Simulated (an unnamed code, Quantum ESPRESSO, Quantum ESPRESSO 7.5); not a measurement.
## 2H-WSTe, 1 layer: capacitance across a vacuum gap

How does the Fermi level of 2H-WSTe, 1 layer move as charge is added against a counter-electrode?

Method: plane-wave DFT, PBE, GBRV ultrasoft pseudopotentials (geometry by the unnamed code with PAW datasets; geometry under PBE), in Quantum ESPRESSO 7.5.

### Step 1. The starting structure

The cell holds 3 atoms: 1 Te, 1 W and 1 S. Its edges and angles: a = 3.365 Å, b = 3.365 Å, c = 19.714 Å, α = 90.0°, β = 90.0°, γ = 120.0°. It derives from WSTe. Vacuum lies along c.

This sheet is a model structure: its symmetry is held, and its stability is not tested here.

### Step 2. Relaxation with the unnamed code

The geometry comes first, from a plane-wave PAW code, so that the later runs on this slab share one structure.

input.yaml

```yaml
crystal:
  lattice:
    - [3.365, 0.0, 0.0]
    - [-1.6825, 2.9141754837, 0.0]
    - [0.0, 0.0, 19.7136501912]
  atoms:
    - { symbol: Te, position: [0.3333333333, 0.6666666667, 0.4058101834] }
    - { symbol: W, position: [0.0, 0.0, 0.5121389816] }
    - { symbol: S, position: [0.3333333333, 0.6666666667, 0.5941898166] }
kpoints:
  mp_grid: { grid: [12, 12, 1] }
hamiltonian:
  xc: pbe
scf:
  occupations: { method: fermi_dirac, width: 0.05 }
  convergence: { dr2_threshold: 1.0e-08 }
efield:
  axis: 3
  dipole_correction: true
  ramp_position: 0.97
  ramp_width: 0.04
relax:
  f_tol: 0.01
  cell: { fix: [c, alpha, beta] }
output:
  write_potential: true
  write_density: true
  volumetric_format: npy
```

Command:

```bash
$ dft run input.yaml --threads 4 --pin off --max-ram 8192MiB --backend cpu --events-out ev --progress --plain --runs-dir out
```

Numbers of over 12 decimals in the logs are rounded to 6 here.

Output:

```text
Warning: relax.cell: scf.convergence.dr2_threshold = 1e-8 eV is looser than the 3e-10 eV advised for a relaxation that steers and ends on the stress (1e-10 eV for each atom of the cell: 3). What an SCF threshold leaves in a stress goes as its square root, and in the free energy as the threshold itself, and one threshold admits the most on a small cell: [figures from the program's tests cut] Set scf.convergence.dr2_threshold to 3e-10 eV or tighter. The threshold is an SCF's pass mark: one that does not reach it within its budget of iterations ends unconverged, or closes short of it on a stop that the run arms, and scf.convergence.dr2_threshold's page says what that costs each kind of run
Engine: dft, aarch64-unknown-linux-gnu
Pseudopotentials: kind: paw
Pseudopotential: Te, paw, valence charge 16, recommended cutoff 420 eV (normal), Te.paw
Pseudopotential: W, paw, valence charge 14, recommended cutoff 420 eV (normal), W.paw
Pseudopotential: S, paw, valence charge 6, recommended cutoff 420 eV (normal), S.paw
Functional definition: PBE
  parameter kappa = 0.804
  parameter beta = 0.066725
  exchange = pbe_x(kappa = kappa, mu = beta*pi^2/3)
  correlation = pbe_c(beta = beta)
Crystal: 3 atoms, lattice volume = 193.316 Å³
Basis set: ecut = 420 eV, 3821 PW (Γ), exchange–correlation on 48×48×270 points (8 copies of the dense FFT grid, shifted against one another)
Bands: 22, of which v1, the nominal top of the filled ones, is band 18 counted from 1 (17 counted from 0)
Symmetry: 6 space group operations
Space group: P3m1 (ITA 156), of the structure as read, at distance tolerance 5.8e-5 Å
k-points: 19 of 144 (time reversal used)
Non-local potential: Te, projectors of the file, l = 0: 2, l = 1: 2, l = 2: 2, l = 3: 2
Non-local potential: W, projectors of the file, l = 0: 3, l = 1: 2, l = 2: 2, l = 3: 1
Non-local potential: S, projectors of the file, l = 0: 2, l = 1: 2, l = 2: 2
PAW form: soft (Blöchl's): semilocal exchange-correlation on the pseudo side does not see the compensation charge
PAW one-centre angular grid: Te, 590 points (default); XC on 64 Gauss nodes
PAW one-centre angular grid: W, 590 points (default); XC on 64 Gauss nodes
PAW one-centre angular grid: S, 110 points (default); XC on 64 Gauss nodes
Initial density: superposition of atomic densities (neutral atoms: chi_scale 0, normalization atom), corrected by the library's trained network
Initial wavefunctions: pseudopotential atomic-orbital guess
Functional: x = pbe(κ = 0.804, μ = 0.219515), c = pbe(β = 0.066725)
SCF iter   1: F=—  HF=-18267.607471 eV  |F-HF|=—  |Δ(HF+E_count)|=         —  Δρ=3.61e-3  dr2=5.59e-2  ethr=1.77e-3  p=-0.077 e·Å  D=-7.25e-2 V/Å  ΔV_dip=1.43 eV  dr2_dipole=6.82e-3  V_vac-E_F(+/−)=5.46/4.03 eV  ⟨swp⟩=9.4  Hψ=2445  notcnv=0
efield: sawtooth ramp at fractional position 0.9700 (set: `efield.ramp_position`, or a place that a band, a saddle search or an elastic batch's reference lends), width 0.0400; the density the first Hamiltonian is built on has a dipole p = -0.077 e·Å; the dipole correction subtracts the counter field D = -7.25e-2 V/Å, which shifts the + side's vacuum level by +1.43 eV against the − side's; the planar-averaged density in the ramp window peaks in size at 3.5e-5 e/Å³
preconditioner: auto → none  [insulator: Δε(μ)=1.219 eV  Ē_g=7.304 eV  σ=0.050 eV  W_gap=1.00  n_scr=12 (ndim 8)  ℏωp=11.3 eV  f_vac=0.625  D(μ)=0.00/eV (n_scr^D=0)  ε∞_Penn≈3.4]
SCF iter   2: F=—  HF=-18267.721063 eV  |F-HF|=—  |Δ(HF+E_count)|=   1.14e-1  Δρ=7.20e-3  dr2=1.30e0  ethr=1.55e-4  p=-0.017 e·Å  D=-1.60e-2 V/Å  ΔV_dip=0.31 eV  dr2_dipole=4.03e-1  V_vac-E_F(+/−)=4.79/4.48 eV  ⟨swp⟩=4.6  Hψ=1179  notcnv=0
SCF iter   3: F=—  HF=-18267.610713 eV  |F-HF|=—  |Δ(HF+E_count)|=   1.10e-1  Δρ=1.96e-3  dr2=5.41e-2  ethr=1.55e-4  p=-0.094 e·Å  D=-8.82e-2 V/Å  ΔV_dip=1.74 eV  dr2_dipole=1.64e-2  V_vac-E_F(+/−)=5.44/3.70 eV  ⟨swp⟩=4.8  Hψ=998  notcnv=0
SCF iter   4: F=—  HF=-18267.607319 eV  |F-HF|=—  |Δ(HF+E_count)|=   3.39e-3  Δρ=8.39e-4  dr2=1.62e-3  ethr=1.50e-4  p=-0.082 e·Å  D=-7.66e-2 V/Å  ΔV_dip=1.51 eV  dr2_dipole=1.60e-4  V_vac-E_F(+/−)=5.36/3.85 eV  ⟨swp⟩=1.8  Hψ=601  notcnv=0
SCF iter   5: F=—  HF=-18267.608306 eV  |F-HF|=—  |Δ(HF+E_count)|=   9.88e-4  Δρ=7.17e-4  dr2=3.96e-3  ethr=4.51e-6  p=-0.080 e·Å  D=-7.48e-2 V/Å  ΔV_dip=1.47 eV  dr2_dipole=9.16e-5  V_vac-E_F(+/−)=5.27/3.79 eV  ⟨swp⟩=2.2  Hψ=592  notcnv=0
SCF iter   6: F=—  HF=-18267.607909 eV  |F-HF|=—  |Δ(HF+E_count)|=   3.97e-4  Δρ=1.51e-4  dr2=2.43e-5  ethr=4.51e-6  p=-0.082 e·Å  D=-7.67e-2 V/Å  ΔV_dip=1.51 eV  dr2_dipole=3.02e-7  V_vac-E_F(+/−)=5.31/3.80 eV  ⟨swp⟩=2.0  Hψ=550  notcnv=0
SCF iter   7: F=—  HF=-18267.607898 eV  |F-HF|=—  |Δ(HF+E_count)|=   1.08e-5  Δρ=2.41e-5  dr2=1.23e-6  ethr=6.74e-8  p=-0.082 e·Å  D=-7.66e-2 V/Å  ΔV_dip=1.51 eV  dr2_dipole=1.59e-7  V_vac-E_F(+/−)=5.31/3.80 eV  ⟨swp⟩=3.1  Hψ=909  notcnv=0
SCF iter   8: F=—  HF=-18267.607861 eV  |F-HF|=—  |Δ(HF+E_count)|=   3.69e-5  Δρ=6.36e-6  dr2=6.17e-8  ethr=3.41e-9  p=-0.082 e·Å  D=-7.65e-2 V/Å  ΔV_dip=1.51 eV  dr2_dipole=8.07e-9  V_vac-E_F(+/−)=5.31/3.80 eV  ⟨swp⟩=2.1  Hψ=581  notcnv=0
SCF iter   9: F=-18267.607862 eV  HF=-18267.607862 eV  |F-HF|=1.75e-8  |Δ(HF+E_count)|=   1.09e-7  Δρ=1.81e-6  dr2=5.85e-9  ethr=2.78e-11  p=-0.082 e·Å  D=-7.65e-2 V/Å  ΔV_dip=1.51 eV  dr2_dipole=2.69e-10  V_vac-E_F(+/−)=5.31/3.80 eV  ⟨swp⟩=11.2  Hψ=3182  notcnv=0
SCF 1 converged in 9 iterations: F = -18267.607862 eV  dr2 = 5.85e-9
  greatest PAW one-centre occupation: 1.000 electrons in one spin orbital (limit 2), on the W atom at site 1 (counted from 0), in its partial waves of l = 0
relax step   1: F+E_penalty+E_count = -18267.60786160 eV  Δ(F+E_penalty+E_count) = +0.000e0 eV  max|allowed force component| = 2.041e0 eV/Å  Δτ_max = 0.0000 Å  P = -3.510 GPa  Ω = 193.316 Å³  fix = [c, alpha, beta]  reactions: c -6.243 GPa  (9 SCF iters, accepted)
Crystal: 3 atoms, lattice volume = 191.636 Å³
Basis set: ecut = 420 eV, 3797 PW (Γ), exchange–correlation on 48×48×270 points (8 copies of the dense FFT grid, shifted against one another)
Initial density: handed on by an earlier stage of this run
Initial wavefunctions: those handed on with the density
iter 1 solved again at ethr=6.99e-4 eV; its pass at ethr=3.10e-3 eV (dr2=2.52e-1 eV) is discarded
SCF iter   1: F=—  HF=-18267.978303 eV  |F-HF|=—  |Δ(HF+E_count)|=         —  Δρ=8.45e-3  dr2=2.56e-1  ethr=6.99e-4  p=-0.081 e·Å  D=-7.65e-2 V/Å  ΔV_dip=1.51 eV  dr2_dipole=4.60e-4  V_vac-E_F(+/−)=5.30/3.79 eV  ⟨swp⟩=1.3  Hψ=2905  notcnv=0
[...]
SCF iter   6: F=—  HF=-18267.957092 eV  |F-HF|=—  |Δ(HF+E_count)|=   6.34e-7  Δρ=5.16e-5  dr2=8.18e-6  ethr=3.30e-7  p=-0.077 e·Å  D=-7.17e-2 V/Å  ΔV_dip=1.41 eV  dr2_dipole=2.28e-6  V_vac-E_F(+/−)=5.09/3.68 eV  ⟨swp⟩=2.0  Hψ=578  notcnv=0
SCF iter   7: F=—  HF=-18267.957027 eV  |F-HF|=—  |Δ(HF+E_count)|=   6.51e-5  Δρ=1.41e-5  dr2=2.65e-7  ethr=2.27e-8  p=-0.077 e·Å  D=-7.19e-2 V/Å  ΔV_dip=1.42 eV  dr2_dipole=7.96e-9  V_vac-E_F(+/−)=5.10/3.68 eV  ⟨swp⟩=2.1  Hψ=553  notcnv=0
SCF iter   8: F=—  HF=-18267.957027 eV  |F-HF|=—  |Δ(HF+E_count)|=   4.04e-8  Δρ=3.47e-6  dr2=1.01e-8  ethr=7.36e-10  p=-0.077 e·Å  D=-7.19e-2 V/Å  ΔV_dip=1.42 eV  dr2_dipole=4.26e-10  V_vac-E_F(+/−)=5.10/3.68 eV  ⟨swp⟩=2.0  Hψ=585  notcnv=0
SCF iter   9: F=-18267.957027 eV  HF=-18267.957027 eV  |F-HF|=9.09e-11  |Δ(HF+E_count)|=   2.03e-9  Δρ=1.13e-6  dr2=1.12e-9  ethr=2.78e-11  p=-0.077 e·Å  D=-7.19e-2 V/Å  ΔV_dip=1.42 eV  dr2_dipole=5.55e-12  V_vac-E_F(+/−)=5.10/3.68 eV  ⟨swp⟩=10.4  Hψ=3006  notcnv=0
SCF 3 converged in 9 iterations: F = -18267.957027 eV  dr2 = 1.12e-9
relax step   3: F+E_penalty+E_count = -18267.95702713 eV  Δ(F+E_penalty+E_count) = -2.115e-2 eV  max|allowed force component| = 1.621e-1 eV/Å  Δτ_max = 0.0321 Å  P = -0.359 GPa  Ω = 194.842 Å³  energy of the carried Pulay correction = -9.362e-5 eV  fix = [c, alpha, beta]  reactions: c -0.350 GPa  (9 SCF iters, accepted)
[...]
relax step   4: F+E_penalty+E_count = -18267.95916500 eV  Δ(F+E_penalty+E_count) = -2.138e-3 eV  max|allowed force component| = 2.101e-2 eV/Å  Δτ_max = 0.0030 Å  P = -0.018 GPa  Ω = 193.414 Å³  energy of the carried Pulay correction = -6.037e-6 eV  fix = [c, alpha, beta]  reactions: c -0.052 GPa  (8 SCF iters, accepted)
[...]
relax step   5: F+E_penalty+E_count = -18267.95918695 eV  Δ(F+E_penalty+E_count) = -2.196e-5 eV  max|allowed force component| = 2.037e-3 eV/Å  Δτ_max = 0.0014 Å  P = +0.000 GPa  Ω = 193.487 Å³  energy of the carried Pulay correction = -1.050e-5 eV  fix = [c, alpha, beta]  reactions: c -0.006 GPa  (6 SCF iters, accepted)
Initial wavefunctions: pseudopotential atomic-orbital guess (no wavefunctions were taken with the density)
iter 1 solved again at ethr=2.41e-7 eV; its pass at ethr=3.10e-3 eV (dr2=8.67e-5 eV) is discarded
SCF iter   1: F=—  HF=-18267.959269 eV  |F-HF|=—  |Δ(HF+E_count)|=         —  Δρ=2.91e-6  dr2=8.31e-9  ethr=2.41e-7  p=-0.077 e·Å  D=-7.18e-2 V/Å  ΔV_dip=1.42 eV  dr2_dipole=4.52e-10  V_vac-E_F(+/−)=5.09/3.68 eV  ⟨swp⟩=4.2  Hψ=3888  notcnv=0
efield: sawtooth ramp at fractional position 0.9700 (set: `efield.ramp_position`, or a place that a band, a saddle search or an elastic batch's reference lends), width 0.0400; the density the first Hamiltonian is built on has a dipole p = -0.077 e·Å; the dipole correction subtracts the counter field D = -7.18e-2 V/Å, which shifts the + side's vacuum level by +1.42 eV against the − side's; the planar-averaged density in the ramp window peaks in size at 5.1e-6 e/Å³
eigensolver tolerance schedule: the retry pair's looser diagonalisation over-reported the residual by 10429.99 of it (diagonalisation noise at 4.27 of the residual, at the tolerance the schedule requests for it); recorded, not acted on — ethr = c·dr2/N_el stays at c = 1.0e-1
SCF iter   2: F=—  HF=-18267.959203 eV  |F-HF|=—  |Δ(HF+E_count)|=   6.59e-5  Δρ=1.91e-6  dr2=3.42e-8  ethr=2.31e-11  p=-0.077 e·Å  D=-7.18e-2 V/Å  ΔV_dip=1.42 eV  dr2_dipole=1.10e-8  V_vac-E_F(+/−)=5.09/3.68 eV  ⟨swp⟩=16.5  Hψ=3993  notcnv=0
SCF iter   3: F=—  HF=-18267.959203 eV  |F-HF|=—  |Δ(HF+E_count)|=   2.54e-9  Δρ=1.96e-6  dr2=6.40e-8  ethr=2.31e-11  p=-0.077 e·Å  D=-7.18e-2 V/Å  ΔV_dip=1.41 eV  dr2_dipole=1.77e-8  V_vac-E_F(+/−)=5.09/3.68 eV  ⟨swp⟩=3.4  Hψ=881  notcnv=0
SCF iter   4: F=-18267.959203 eV  HF=-18267.959203 eV  |F-HF|=8.22e-10  |Δ(HF+E_count)|=   6.54e-9  Δρ=8.18e-7  dr2=1.19e-9  ethr=2.31e-11  p=-0.077 e·Å  D=-7.18e-2 V/Å  ΔV_dip=1.42 eV  dr2_dipole=2.13e-10  V_vac-E_F(+/−)=5.09/3.68 eV  ⟨swp⟩=8.1  Hψ=2855  notcnv=0
SCF 6 converged in 4 iterations: F = -18267.959203 eV  dr2 = 1.19e-9
relax step   6: F+E_penalty+E_count = -18267.95920342 eV  Δ(F+E_penalty+E_count) = -1.647e-5 eV  max|allowed force component| = 2.052e-3 eV/Å  Δτ_max = 0.0000 Å  P = +0.001 GPa  Ω = 193.487 Å³  fix = [c, alpha, beta]  reactions: c -0.005 GPa  stress off target by 4.27e-3 GPa on what of the cell is left free  SCF on the basis re-selected at this cell (its energy is not comparable with the rows above)  (4 SCF iters)
basis re-selected at this cell: Δ(F+E_penalty+E_count) = -1.647e-5 eV, ΔP = +0.001 GPa vs the last step (what re-selecting the basis moved, of the pressure what is left beyond the Pulay correction that the steps carried, after the strain that the cell walked since its last selection, with what the two solves' SCF thresholds leave and, on support functions, any second-order correction that the steps lacked; it is no m [...]
SCF converged after 4 iterations
Free energy (F): -18267.959203 eV
Harris-Foulkes:  -18267.959203 eV  (|F-HF|=8.22e-10)
Internal energy: -18267.959203 eV  (E = F + TS)
E sigma→0 (E₀):  -18267.959203 eV
Entropy (-TS):   -0.000000 eV (-0.000 meV/atom)
Fermi energy:    1.351483 eV
Dipole field:    D = -0.071801 V/Å  (p = -0.076775 e·Å, saw-weighted, corrected)
Work function:   Φ+ = 5.0925 eV   Φ− = 3.6770 eV
Levels:          The Fermi level and band energies are counted from a zero that moves with the ramp; work functions are not
--- Per-component energies (eV) ---
  E_band       = -812.664095
  E_kinetic    = 738.273850
  E_local      = -24565.462077  (includes V_loc(G=0)·N_el)
  E_nonlocal   = -280.582049
  E_hartree    = 12118.459764
  E_xc         = -488.391591
  E_vxc        = -430.502564  (∫ρ·V_xc dr)
  E_paw        = -13825.686953  (= ΣΔE_a)
  E_vpaw       = -510.845852  (= ΣTr[D̂ρ^β])
  E_aug_tail   = -0.000234  (compensation charges beyond the density's cutoff)
  E_efield     = 0.002756  (sawtooth field / dipole correction)
  E_vefield    = -0.465580  (∫n·V_field dr)
  E_ewald      = 8035.427331
  E_smearing   = -0.000000  (= −TS)
  E_closure    = 0.000000  (closes the sum)
  Σ components = -18267.959203   (vs F -18267.959203, Δ=0.00e0)
--- Forces (eV/Å), atoms counted from 1 ---
  atom   1  Te    -0.00000000    -0.00000000     0.00185647
  atom   2  W      0.00000000     0.00000000     0.00019294
  atom   3  S      0.00000000    -0.00000000    -0.00205315
  max |Σ_I F_I| component: 3.75e-6 eV/Å
--- Stress (GPa, compression-positive) ---
        0.004274       0.000000      -0.000000
        0.000000       0.004274      -0.000000
       -0.000000      -0.000000      -0.005471
  P = ⅓ Tr σ = 0.0010 GPa (0.010 kbar)
--- Band table (eV; the first three rows and the last of 19) ---
  k-point 0: bands = [... 14 lower, -1.9719, -0.2376, -0.2376, 0.7517, 3.3557, 3.3557, 4.3013, 4.3101]
  k-point 1: bands = [... 14 lower, -1.8465, -0.4369, -0.3355, 0.7034, 3.2384, 3.4274, 3.6911, 4.2059]
  k-point 2: bands = [... 14 lower, -1.9576, -0.9041, -0.4936, 0.4454, 2.7043, 3.3223, 3.3346, 4.2322]
  k-point 18: bands = [... 14 lower, -2.9641, -2.7354, -1.4761, 0.4231, 1.9681, 3.1318, 3.9759, 5.3925]
--- Relaxed structure (5 steps of the walk, 5 accepted, 1 SCFs on fresh bases) ---
  F+E_penalty+E_count = -18267.95920342 eV   max|allowed force component| = 2.052e-3 eV/Å   (the final SCF, on the basis selected at the relaxed cell)
  cell:  # Å, volume = 193.4866 Å³
    - [3.366484, 0.0, 0]
    - [-1.683242, 2.915461, 0]
    - [0, 0, 19.7136501912]
  atoms:
    - { symbol: Te, position: [0.333333, 0.666667, 0.414366] }
    - { symbol: W, position: [-3.4835300267606294e-19, -3.700743415524894e-17, 0.511336] }
    - { symbol: S, position: [0.333333, 0.666667, 0.586437] }
```

Run time: 11 s. Hardware: 4 threads of Arm Neoverse V2, shared host; peak memory 0.5 GiB.

Relaxation path:

| step | energy less that of the first step (eV) | largest force component (eV/Å) | pressure (GPa) | volume (Å³) |
| --- | --- | --- | --- | --- |
| 1 | 0.0000 | 2.0414 | -3.51 | 193.32 |
| 2 | -0.3280 | 0.8224 | 0.92 | 191.64 |
| 3 | -0.3492 | 0.1621 | -0.36 | 194.84 |
| 4 | -0.3513 | 0.0210 | -0.02 | 193.41 |
| 5 | -0.3513 | 0.0020 | 0.00 | 193.49 |
| 6* | -0.3513 | 0.0021 | 0.00 | 193.49 |

Relaxation steps marked * repeat the geometry before them on a plane-wave basis chosen anew for their cell, so energy and pressure can jump there.

| cell as run | before | after | change |
| --- | --- | --- | --- |
| a (Å) | 3.365 | 3.366 | +0.0 % |
| b (Å) | 3.365 | 3.366 | +0.0 % |

The atoms that moved most (Å, along periodic axes as changes of fractional coordinates times the final cell, across vacuum about the mean position):

| atom | dx | dy | dz | length |
| --- | --- | --- | --- | --- |
| Te1 | 0.000 | 0.000 | 0.169 | 0.169 |
| S3 | 0.000 | 0.000 | -0.153 | 0.153 |
| W2 | 0.000 | 0.000 | -0.016 | 0.016 |

The relaxed structure:

```cif
data_structure
_symmetry_space_group_name_H-M 'P 1'
_symmetry_Int_Tables_number 1
_cell_length_a 3.3665
_cell_length_b 3.3665
_cell_length_c 19.7137
_cell_angle_alpha 90.000
_cell_angle_beta 90.000
_cell_angle_gamma 120.000
_cell_volume 193.49
loop_
_atom_site_label
_atom_site_type_symbol
_atom_site_fract_x
_atom_site_fract_y
_atom_site_fract_z
_atom_site_occupancy
Te1 Te 0.33333 0.66667 0.41437 1
W2 W 0.00000 0.00000 0.51134 1
S3 S 0.33333 0.66667 0.58644 1
```

This step gave:

```
free energy                                                      : -18267.9592 eV
Fermi energy                                                     : 1.351 eV
gap by band count                                                : 1.216 eV
symmetry operations                                              : 6
dipole along the normal                                          : -0.07677 e·Å
vacuum level at the upper face over a Fermi level inside the gap : 5.092 eV
vacuum level at the lower face over a Fermi level inside the gap : 3.677 eV
```

(Part 1 of 5 ends here.)

[Logs are printed without paths, hosts, clocks, repeated set-up lines and the standing remarks that a program may print on its own settings, such as how far it seeks lower states.]

[Hosts, paths, dates, database ids (printed as entryN), source tags and the programs' standing remarks are cut or masked in the printed files.]

[Maps of the electrostatic potential energy from the unnamed code leave out the sawtooth potential of an applied field or a dipole correction, so their vacuum need not be flat; planar profiles and work functions include it.]
